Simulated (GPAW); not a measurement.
# Calculated records

## RhI3 monolayer: work function by functional and basis

The cell holds 8 atoms: 6 I and 2 Rh. Its edges and angles: a = 6.946 Å, b = 6.946 Å, c = 21.031 Å, α = 90.0°, β = 90.0°, γ = 120.0°. Vacuum lies along c.

```
method                                                                           : GPAW, PAW setups; slab in vacuum (and 2 further levels or steps)
program                                                                          : GPAW 26.7.0
settings of one run                                                              : mode pw, cutoff 400 eV, PBE, k mesh (6, 6), fermi-dirac smearing, smearing width 0.05 eV, nbands 160, dipole on, probe 6.8 Å, vac 9 Å
cost                                                                             : 10 runs, 57 min in all on 1 thread of Intel Xeon Platinum 8488C (Sapphire Rapids), shared host (the runs of this entry)
notes                                                                            : Work functions of a gapped slab move with the place of the Fermi level in the gap; over the runs without a planted fault the highest filled level on the mesh lies 5.28 (lcao) to 5.99 eV (vdW-DF2) under the upper vacuum level. The layer’s cell and atoms come from the relaxation; spin-orbit coupling and temperature are left out.
work function, both faces (Fermi level placed in the gap by the smearing)        : 4.98 eV
ionisation energy from the upper face (highest filled level on the mesh)         : 5.60 eV
electron affinity from the upper face (lowest empty Kohn-Sham level on the mesh) : 4.35 eV
dipole along the normal                                                          : 2.4e-4 e Å, near the numerical noise
```

With plane waves and PBE the ionisation energy from the upper face is 5.60 eV and the Kohn-Sham electron affinity 4.35 eV. The levels nearest the Fermi level on the mesh lie 1.25 eV apart, so the slab is gapped there: the smearing puts the Fermi level inside the gap, and from either face the ionisation energy is the work function plus 0.62 eV. Both are Kohn-Sham levels on the mesh, and semilocal gaps are too small, so the affinity tends to come out too large and the ionisation energy too small.

[Logs are printed without paths, hosts, clocks, repeated set-up lines and the standing remarks that a program may print on its own settings, such as how far it seeks lower states.]

[Hosts, paths, dates, database ids (printed as entryN), source tags and the programs' standing remarks are cut or masked in the printed files.]
